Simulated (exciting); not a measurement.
# N K-edge absorption of TiNCl, all-electron BSE, part 2 of 3

Aim: the N K absorption edge of TiNCl with the electron–hole interaction treated explicitly, and what each term of the kernel does.

exciting sodium; X-ray absorption, core-level Bethe-Salpeter equation, exchange and statically screened direct term, Tamm-Dancoff, all-electron LAPW+lo LDA.

So far. Step 3 (A richer basis for the empty states): Against the first ground state the total energy moves by -36 meV an atom and the gap by 0.00 eV.

## Step 4: Screening, kernels and BSE for N atom 5

The absorber has 4 Ti at 2.01 Å (4-fold, site symmetry mm2).

File input.xml:

```
<input>
  <title>TiNCl</title>
  <structure speciespath="." autormt="false" epslat="1.0e-5">
    <crystal>
      <basevect>6.1567277129 0.0000000000 0.0000000000</basevect>
      <basevect>0.0000000000 7.4398517513 0.0000000000</basevect>
      <basevect>0.0000000000 0.0000000000 14.7455329478</basevect>
    </crystal>
    <species speciesfile="Ti.xml" rmt="2.132">
      <atom coord="0.5000000000 0.0000000000 0.9000000000"/>
      <atom coord="0.0000000000 0.5000000000 0.1000000000"/>
    </species>
    <species speciesfile="Cl.xml" rmt="2.241">
      <atom coord="0.0000000000 0.0000000000 0.6700000000"/>
      <atom coord="0.5000000000 0.5000000000 0.3300000000"/>
    </species>
    <species speciesfile="N.xml" rmt="1.545">
      <atom coord="0.0000000000 0.0000000000 0.0500000000"/>
      <atom coord="0.5000000000 0.5000000000 0.9500000000"/>
    </species>
  </structure>
  <groundstate do="skip" xctype="LDA_PW" ngridk="5 4 2" rgkmax="7" gmaxvr="14" nempty="8" swidth="0.001" maxscl="100" epsengy="1e-5"/>
  <xs xstype="BSE" ngridk="4 4 2" ngridq="4 4 2" vkloff="0.097 0.273 0.493" rgkmax="7" nempty="49" gqmax="3" lmaxapwwf="5" lmaxemat="2" broad="0.01654" tevout="true">
    <energywindow intv="13.255 14.872" points="439"/>
    <screening screentype="full" nempty="75"/>
    <BSE xas="true" xasspecies="3" xasatom="1" xasedge="K" bsetype="singlet" nstlxas="1 45"/>
    <qpointset>
      <qpoint>0 0 0</qpoint>
    </qpointset>
    <plan>
      <doonly task="xsgeneigvec"/>
      <doonly task="writepmatxs"/>
      <doonly task="scrgeneigvec"/>
      <doonly task="scrwritepmat"/>
      <doonly task="screen"/>
      <doonly task="scrcoulint"/>
      <doonly task="exccoulint"/>
    </plan>
  </xs>
</input>
```

File input.xml for the last start (plan only):

```
  <plan>
    <doonly task="bse"/>
  </plan>
```

On the command line:

```console
> OMP_NUM_THREADS=1 mpirun -n 4 exciting
> OMP_NUM_THREADS=4 exciting
```

Numbers of over 12 decimals in the logs are rounded to 6 here.

The program printed:

```text
| EXCITING SODIUM started for task xsgeneigvec ( 301)                          =
One-shot GS runs for BSE calculations
One-shot GS runs for k+qmt/2 grids
Info(xsgeneigvec): Generating eigenvectors for Q-point      1
Info(xsgeneigvec): Generation of eigenvectors finished
| EXCITING SODIUM started for task writepmatxs ( 320)                          =
Info(writepmatxs): Momentum matrix elements finished
| EXCITING SODIUM started for task scrgeneigvec ( 401)                         =
One-shot GS runs for BSE calculations
One-shot GS runs for k+qmt/2 grids
Info(xsgeneigvec): Generating eigenvectors for Q-point      1
Using screening GS parameters.
Info(xsgeneigvec): Generation of eigenvectors finished
| EXCITING SODIUM started for task scrwritepmat ( 420)                         =
Info(writepmatxs): Momentum matrix elements finished
Info(scrwritepmat): Momentum matrix elements for screening finished
| EXCITING SODIUM started for task screen ( 430)                               =
Info(screenlauncher): Calculating screening for unshifted q-grid.
Info(screenlauncher): Number of q points:      18
Info(screenlauncher): lowest (partially)  unoccupied state:     25
Info(screenlauncher): highest (partially) occupied state  :     24
Info(screenlauncher): number of occupied states considered:   24
Info(screenlauncher): number of unoccupied states considered:   76
Info(screenlauncher): Starting loop over q-points
Info(screenlauncher): Screening for unshifted q-grid finished
Info(screenlauncher): Screening finished
| EXCITING SODIUM started for task scrcoulint ( 440)                           =
Info(scrcoulintlauncher): Setting up screened Coulomb interaction matrix W.
Info(scrcoulintlauncher): Using momentum transfer vectors from list :   1 to  1
Info(scrcoulintlauncher): Calculating screened Coulomb interaction matrix W
Info(scrcoulintlauncher): Momentum transfer list index: iqmt=  1
Info(scrcoulintlauncher): Momentum transfer: vqmtl=   0.000   0.000   0.000
Info(scrcoulintlauncher): Calculating RR block of W
Info(scrcoulint): Inspecting occupations...
Info(setranges_modxs): Number of non-reduced k-points:       32
Info(setranges_modxs): Number of states considered:       74
Info(setranges_modxs): Number of (partially) occupied states:        2
Info(setranges_modxs): Highest (partially) occupied states:       24
Info(setranges_modxs): Number of (partially) unoccupied states:       50
Info(setranges_modxs): Lowest (partially) unoccupied states:       25
Info(scrcoulint): Selecting transitions...
Info(select_transitions): Inspecting transitions in the  band interval:
  lowest occupied state:   1
  highest occupied state:   2
  lowest unoccupied state:  25
  highest unoccupied state:  69
  Opening gap with a scissor of:      0.000/H      0.000/eV
Info(select_transitions): Number of participating transitions:    2880
Info(scrcoulint): Size of file SCCLI will be about     0.063729 GB
Info(scrcoulint): Using q-grid
Info(scrcoulint): Number of reduced q-points:     18
Info(scrcoulint): Number of non-reduced q-points:     32
Info(scrcoulint): Calculating W(G1,G2,qr) fourier coefficients
Info(scrcoulint): Calculating W matrix elements
Info(scrcoulintlauncher): Screened coulomb interaction finished for iqmt=   1
| EXCITING SODIUM started for task exccoulint ( 441)                           =
Info(exccoulintlauncher): Setting up exchange interaction matrix V.
Info(exccoulintlauncher): Using momentum transfer vectors from list :   1 to  1
Info(exccoulintlauncher):Calculating exchange interaction matrix V
Info(exccoulintlauncher): Momentum transfer list index: iqmt=  1
Info(exccoulintlauncher): Momentum transfer: vqmtl=   0.000   0.000   0.000
Info(exccoulintlauncher): Calculating RR block of V
Info(exccoulint): Inspecting occupations...
Info(setranges_modxs): Number of non-reduced k-points:       32
Info(setranges_modxs): Number of states considered:       74
Info(setranges_modxs): Number of (partially) occupied states:        2
Info(setranges_modxs): Highest (partially) occupied states:       24
Info(setranges_modxs): Number of (partially) unoccupied states:       50
Info(setranges_modxs): Lowest (partially) unoccupied states:       25
Info(exccoulint): Selecting transitions...
Info(select_transitions): Inspecting transitions in the  band interval:
  lowest occupied state:   1
  highest occupied state:   2
  lowest unoccupied state:  25
  highest unoccupied state:  69
  Opening gap with a scissor of:      0.000/H      0.000/eV
Info(select_transitions): Number of participating transitions:    2880
Info(exccoulint): Size of file EXCLI will be about     0.063729 GB
Info(exccoulint): Generating plane wave matrix elements for momentum transfer iqmt=   1
  Timing (in seconds)	   :     443.911
Info(exccoulint): Generating V matrix elements
Info(exccoulint): Zeroing Coulomb potential at G+qmt index:  1
Info(exccoulintlauncher): Exchange interaction finished for iqmt=   1
| EXCITING SODIUM started for task bse ( 445)                                  =
Info(bselauncher): Init time:    0.683444
Info(bselauncher): Setting up and diagonalizing BSE Hamiltonian.
Info(bselauncher): Using momentum transfer vectors from list :   1 to  1
Info(bselauncher): Distributing qmt-points over   1 processes.
Info(bselauncher): BSE type: singlet
Info(bselauncher): Momentum transfer list index: iqmt=  1
Info(bselauncher): Momentum transfer: vqmtl=   0.000   0.000   0.000
Info(bse): Inspecting occupations...
Info(setranges_modxs): Number of non-reduced k-points:       32
Info(setranges_modxs): Number of states considered:       74
Info(setranges_modxs): Number of (partially) occupied states:        2
Info(setranges_modxs): Highest (partially) occupied states:       24
Info(setranges_modxs): Number of (partially) unoccupied states:       50
Info(setranges_modxs): Lowest (partially) unoccupied states:       25
Info(select_transitions): Inspecting transitions in the  band interval:
  lowest occupied state:   1
  highest occupied state:   2
  lowest unoccupied state:  25
  highest unoccupied state:  69
  Opening gap with a scissor of:      0.000/H      0.000/eV
Info(select_transitions): Number of participating transitions:    2880
Info(bse): Selecting transitions...
Info(bse):bsegap (eV):   372.824629
Info(bse): Assembling BSE matrix
  RR/RA blocks of global BSE-Hamiltonian:
  Size of the Hamiltonian:    2880
  Number of k-points:      32
  Distributing matrix to   1 processes
  Local matrix shape   2880 x  2880
Info(bse): max local RAM needed for BSE matrices ~     0.123596 GB
Info(setup_bse_block): Setting up RR part of hamiltonian
Info(setup_bse_block): Singlet spin state
Info(bse): Diagonalizing RR Hamiltonian (TDA)
Info(bse): Invoking Lapack routine ZHEEVR
      2880 eigen solutions found in the interval:
         i1=       1 i2=    2880
Info(bse): Writing excition energies and oscillator strengths to text file.
Info(makespectrum_dist): Making spectrum using formula for coupling with time reversed AR basis.
Info(makespectrum_dist): Using formalism for vanishing momentum transfer.
Info(writederived): Writing quantities derived from the macroscopic dielectric function.
Info(bselauncher): Spectrum finished for iqmt=  1
Info(bselauncher): All done for BSE type singlet
```

Elapsed: 22 min, on 4 MPI ranks of Arm Neoverse V1, shared host.

Wall time by task: xsgeneigvec 23 s, writepmatxs 6.9 s, scrgeneigvec 24 s, scrwritepmat 6.4 s, screen 6.9 min, scrcoulint 6.1 min, exccoulint 7.5 min, bse 13 s.

The N K spectrum of N atom 5 (energy from the Kohn–Sham onset, core level to the lowest empty state found on the meshes used, 372.68 eV; the ground-state mesh sets it, and the shifted mesh has its lowest transition 0.15 eV above it; Im ε scaled to the maximum of the singlet run; cut below the end of the band set):

| E (eV) | isotropic | ε ∥ a | ε ∥ b | ε ∥ c |
| --- | --- | --- | --- | --- |
| -4.0 | 0.02 | 0.02 | 0.02 | 0.02 |
| -3.5 | 0.03 | 0.02 | 0.03 | 0.03 |
| -3.0 | 0.03 | 0.03 | 0.03 | 0.04 |
| -2.5 | 0.04 | 0.04 | 0.04 | 0.05 |
| -2.0 | 0.06 | 0.05 | 0.06 | 0.07 |
| -1.5 | 0.09 | 0.07 | 0.09 | 0.11 |
| -1.0 | 0.16 | 0.12 | 0.17 | 0.19 |
| -0.5 | 0.34 | 0.24 | 0.38 | 0.41 |
| 0.0 | 0.83 | 0.55 | 0.91 | 1.04 |
| 0.5 | 0.93 | 0.67 | 0.90 | 1.23 |
| 1.0 | 0.67 | 0.60 | 0.59 | 0.82 |
| 1.5 | 0.53 | 0.60 | 0.35 | 0.65 |
| 2.0 | 0.46 | 0.60 | 0.22 | 0.55 |
| 2.5 | 0.60 | 1.04 | 0.22 | 0.55 |
| 3.0 | 0.59 | 0.98 | 0.38 | 0.41 |
| 3.5 | 0.53 | 0.60 | 0.67 | 0.33 |
| 4.0 | 0.45 | 0.39 | 0.71 | 0.25 |
| 4.5 | 0.33 | 0.30 | 0.47 | 0.22 |
| 5.0 | 0.22 | 0.22 | 0.27 | 0.19 |
| 5.5 | 0.16 | 0.13 | 0.15 | 0.20 |
| 6.0 | 0.15 | 0.11 | 0.12 | 0.23 |
| 6.5 | 0.17 | 0.13 | 0.12 | 0.27 |
| 7.0 | 0.19 | 0.15 | 0.16 | 0.28 |
| 7.5 | 0.23 | 0.16 | 0.26 | 0.26 |
| 8.0 | 0.25 | 0.20 | 0.30 | 0.25 |
| 8.5 | 0.25 | 0.25 | 0.27 | 0.24 |
| 9.0 | 0.29 | 0.30 | 0.32 | 0.25 |
| 9.5 | 0.28 | 0.27 | 0.30 | 0.26 |
| 10.0 | 0.28 | 0.23 | 0.28 | 0.34 |
| 10.5 | 0.32 | 0.19 | 0.29 | 0.46 |
| 11.0 | 0.30 | 0.19 | 0.27 | 0.42 |
| 11.5 | 0.25 | 0.21 | 0.24 | 0.31 |
| 12.0 | 0.22 | 0.21 | 0.24 | 0.20 |
| 12.5 | 0.22 | 0.23 | 0.26 | 0.17 |
| 13.0 | 0.23 | 0.26 | 0.28 | 0.16 |
| 13.5 | 0.25 | 0.37 | 0.24 | 0.13 |
| 14.0 | 0.26 | 0.41 | 0.25 | 0.12 |
| 14.5 | 0.26 | 0.39 | 0.26 | 0.13 |
| 15.0 | 0.25 | 0.31 | 0.31 | 0.14 |
| 15.5 | 0.19 | 0.19 | 0.26 | 0.12 |
| 16.0 | 0.19 | 0.18 | 0.26 | 0.11 |
| 16.5 | 0.25 | 0.26 | 0.33 | 0.16 |
| 17.0 | 0.28 | 0.28 | 0.35 | 0.21 |
| 17.5 | 0.24 | 0.18 | 0.28 | 0.24 |
| 18.0 | 0.20 | 0.13 | 0.26 | 0.22 |
| 18.5 | 0.20 | 0.13 | 0.26 | 0.20 |
| 19.0 | 0.18 | 0.15 | 0.23 | 0.17 |
| 19.5 | 0.19 | 0.17 | 0.22 | 0.18 |
| 20.0 | 0.20 | 0.17 | 0.22 | 0.21 |
| 20.5 | 0.20 | 0.19 | 0.19 | 0.23 |
| 21.0 | 0.20 | 0.24 | 0.14 | 0.23 |
| 21.5 | 0.20 | 0.22 | 0.13 | 0.25 |
| 22.0 | 0.17 | 0.17 | 0.12 | 0.22 |

Maxima (height): 0.2 eV (1.00), 2.6 eV (0.64), 9.2 eV (0.29), 10.6 eV (0.32), 14.6 eV (0.26), 16.9 eV (0.29) and 20.5 eV (0.20).

The Hamiltonian has 2880 rows. The lowest groups of eigenvalues and the brightest ones, on the scale above (the program counts from the shifted mesh's onset, 0.15 eV higher). Core spinors bring spin-forbidden partners, so dark means forbidden by spin or by symmetry, and the shifted mesh splits states that symmetry would keep together:

| energy (eV) | states within 10 meV | relative strength |
| --- | --- | --- |
| -0.386 | 2 | 0.040 |
| 0.041 | 1 | dark |
| 0.053 | 3 | 0.18 |
| 0.071 | 1 | dark |
| 0.082 | 1 | dark |
| 0.107 | 2 | 1.00 |
| 0.315 | 2 | 0.18 |
| 0.340 | 1 | 0.38 |
| 2.472 | 1 | 0.24 |
| 2.669 | 1 | 0.71 |
| 3.762 | 1 | 0.34 |

## Step 5: Independent particles

input.xml: that of step 4 with these lines changed.

```diff
@@ -25,3 +25,3 @@
     <screening screentype="full" nempty="75"/>
-    <BSE xas="true" xasspecies="3" xasatom="1" xasedge="K" bsetype="singlet" nstlxas="1 45"/>
+    <BSE xas="true" xasspecies="3" xasatom="1" xasedge="K" bsetype="IP" nstlxas="1 45"/>
     <qpointset>
@@ -30,9 +30,3 @@
     <plan>
-      <doonly task="xsgeneigvec"/>
-      <doonly task="writepmatxs"/>
-      <doonly task="scrgeneigvec"/>
-      <doonly task="scrwritepmat"/>
-      <doonly task="screen"/>
-      <doonly task="scrcoulint"/>
-      <doonly task="exccoulint"/>
+      <doonly task="bse"/>
     </plan>
```

On the command line:

```console
> OMP_NUM_THREADS=4 exciting
```

The program printed:

```text
| EXCITING SODIUM started for task bse ( 445)                                  =
Info(bselauncher): Init time:    0.686007
Info(bselauncher): Setting up and diagonalizing BSE Hamiltonian.
Info(bselauncher): Using momentum transfer vectors from list :   1 to  1
Info(bselauncher): Distributing qmt-points over   1 processes.
Info(bselauncher): BSE type: IP
Info(bselauncher): Momentum transfer list index: iqmt=  1
Info(bselauncher): Momentum transfer: vqmtl=   0.000   0.000   0.000
Info(bse): Inspecting occupations...
Info(setranges_modxs): Number of non-reduced k-points:       32
[...]
highest unoccupied state:  69
  Opening gap with a scissor of:      0.000/H      0.000/eV
Info(select_transitions): Number of participating transitions:    2880
Info(bse): Selecting transitions...
Info(bse):bsegap (eV):   372.824629
Info(bse): IP requested, nothing much to do
Info(bse): Writing excition energies and oscillator strengths to text file.
Info(makespectrum_dist): Making spectrum using formula for coupling with time reversed AR basis.
Info(makespectrum_dist): Using formalism for vanishing momentum transfer.
Info(writederived): Writing quantities derived from the macroscopic dielectric function.
Info(bselauncher): Spectrum finished for iqmt=  1
Info(bselauncher): All done for BSE type IP
```

Run time: 1.5 s. Hardware: 4 threads.

Maxima (height): 1.7 eV (0.50), 4.4 eV (0.60), 11.9 eV (0.35), 15.4 eV (0.32) and 17.4 eV (0.37); 3 lower ones aren't listed. The spectrum differs from the singlet run by 57 % r.m.s. Moving the earlier curve by +1.4 eV leaves 31 %. The highest maximum lies at 4.4 eV (0.60), against 0.2 eV (1.00).

## Step 6: Exchange alone

input.xml: that of step 5 with these lines changed.

```diff
@@ -25,3 +25,3 @@
     <screening screentype="full" nempty="75"/>
-    <BSE xas="true" xasspecies="3" xasatom="1" xasedge="K" bsetype="IP" nstlxas="1 45"/>
+    <BSE xas="true" xasspecies="3" xasatom="1" xasedge="K" bsetype="RPA" nstlxas="1 45"/>
     <qpointset>
```

On the command line:

```console
> OMP_NUM_THREADS=4 exciting
```

The program printed:

```text
| EXCITING SODIUM started for task bse ( 445)                                  =
Info(bselauncher): Init time:    0.684856
Info(bselauncher): Setting up and diagonalizing BSE Hamiltonian.
Info(bselauncher): Using momentum transfer vectors from list :   1 to  1
Info(bselauncher): Distributing qmt-points over   1 processes.
Info(bselauncher): BSE type: RPA
Info(bselauncher): Momentum transfer list index: iqmt=  1
Info(bselauncher): Momentum transfer: vqmtl=   0.000   0.000   0.000
Info(bse): Inspecting occupations...
Info(setranges_modxs): Number of non-reduced k-points:       32
[...]
Info(setup_bse_block): Setting up RR part of hamiltonian
Info(setup_bse_block): Using RPA approximation
Info(bse): Diagonalizing RR Hamiltonian (TDA)
Info(bse): Invoking Lapack routine ZHEEVR
      2880 eigen solutions found in the interval:
         i1=       1 i2=    2880
Info(bse): Writing excition energies and oscillator strengths to text file.
Info(makespectrum_dist): Making spectrum using formula for coupling with time reversed AR basis.
Info(makespectrum_dist): Using formalism for vanishing momentum transfer.
Info(writederived): Writing quantities derived from the macroscopic dielectric function.
Info(bselauncher): Spectrum finished for iqmt=  1
Info(bselauncher): All done for BSE type RPA
```

Elapsed: 14 s, on 4 threads.

Maxima (height): 1.7 eV (0.46), 4.5 eV (0.59), 11.9 eV (0.35), 15.4 eV (0.33) and 17.4 eV (0.38); 3 lower ones aren't listed. Against the independent-particle run the r.m.s. difference is 4 %.

## Step 7: Local-field cutoff

Changed against the first singlet run: cutoff of the screened term (bohr⁻¹) from 3 to 4.

input.xml: that of step 6 with these lines changed.

```diff
@@ -22,6 +22,6 @@
   <groundstate do="skip" xctype="LDA_PW" ngridk="5 4 2" rgkmax="7" gmaxvr="14" nempty="8" swidth="0.001" maxscl="100" epsengy="1e-5"/>
-  <xs xstype="BSE" ngridk="4 4 2" ngridq="4 4 2" vkloff="0.097 0.273 0.493" rgkmax="7" nempty="49" gqmax="3" lmaxapwwf="5" lmaxemat="2" broad="0.01654" tevout="true">
+  <xs xstype="BSE" ngridk="4 4 2" ngridq="4 4 2" vkloff="0.097 0.273 0.493" rgkmax="7" nempty="49" gqmax="4" lmaxapwwf="5" lmaxemat="2" broad="0.01654" tevout="true">
     <energywindow intv="13.255 14.872" points="439"/>
     <screening screentype="full" nempty="75"/>
-    <BSE xas="true" xasspecies="3" xasatom="1" xasedge="K" bsetype="RPA" nstlxas="1 45"/>
+    <BSE xas="true" xasspecies="3" xasatom="1" xasedge="K" bsetype="singlet" nstlxas="1 45"/>
     <qpointset>
@@ -30,3 +30,5 @@
     <plan>
-      <doonly task="bse"/>
+      <doonly task="xsgeneigvec"/>
+      <doonly task="screen"/>
+      <doonly task="scrcoulint"/>
     </plan>
```

On the command line:

```console
> OMP_NUM_THREADS=1 mpirun -n 4 exciting
```

The program printed:

```text
| EXCITING SODIUM started for task xsgeneigvec ( 301)                          =
One-shot GS runs for BSE calculations
One-shot GS runs for k+qmt/2 grids
Info(xsgeneigvec): Generating eigenvectors for Q-point      1
Info(xsgeneigvec): Generation of eigenvectors finished
| EXCITING SODIUM started for task screen ( 430)                               =
Info(screenlauncher): Calculating screening for unshifted q-grid.
Info(screenlauncher): Number of q points:      18
Info(screenlauncher): lowest (partially)  unoccupied state:     25
Info(screenlauncher): highest (partially) occupied state  :     24
Info(screenlauncher): number of occupied states considered:   24
Info(screenlauncher): number of unoccupied states considered:   76
Info(screenlauncher): Starting loop over q-points
Info(screenlauncher): Screening for unshifted q-grid finished
Info(screenlauncher): Screening finished
| EXCITING SODIUM started for task scrcoulint ( 440)                           =
Info(scrcoulintlauncher): Setting up screened Coulomb interaction matrix W.
Info(scrcoulintlauncher): Using momentum transfer vectors from list :   1 to  1
Info(scrcoulintlauncher): Calculating screened Coulomb interaction matrix W
Info(scrcoulintlauncher): Momentum transfer list index: iqmt=  1
Info(scrcoulintlauncher): Momentum transfer: vqmtl=   0.000   0.000   0.000
Info(scrcoulintlauncher): Calculating RR block of W
Info(scrcoulint): Inspecting occupations...
Info(setranges_modxs): Number of non-reduced k-points:       32
Info(setranges_modxs): Number of states considered:       74
Info(setranges_modxs): Number of (partially) occupied states:        2
Info(setranges_modxs): Highest (partially) occupied states:       24
Info(setranges_modxs): Number of (partially) unoccupied states:       50
Info(setranges_modxs): Lowest (partially) unoccupied states:       25
Info(scrcoulint): Selecting transitions...
Info(select_transitions): Inspecting transitions in the  band interval:
  lowest occupied state:   1
  highest occupied state:   2
  lowest unoccupied state:  25
  highest unoccupied state:  69
  Opening gap with a scissor of:      0.000/H      0.000/eV
Info(select_transitions): Number of participating transitions:    2880
Info(scrcoulint): Size of file SCCLI will be about     0.063729 GB
Info(scrcoulint): Using q-grid
Info(scrcoulint): Number of reduced q-points:     18
Info(scrcoulint): Number of non-reduced q-points:     32
```

Run time: 24 min. Hardware: 4 MPI ranks.

The run was cut off at its time limit.

(Part 2 of 3 ends here.)

[Banner, clock and machine lines of the logs are left out without a mark of their own.]

[Logs are printed without paths, hosts, clocks, repeated set-up lines and the standing remarks that a program may print on its own settings, such as how far it seeks lower states.]

[Hosts, paths, dates, database ids (printed as entryN), source tags and the programs' standing remarks are cut or masked in the printed files.]
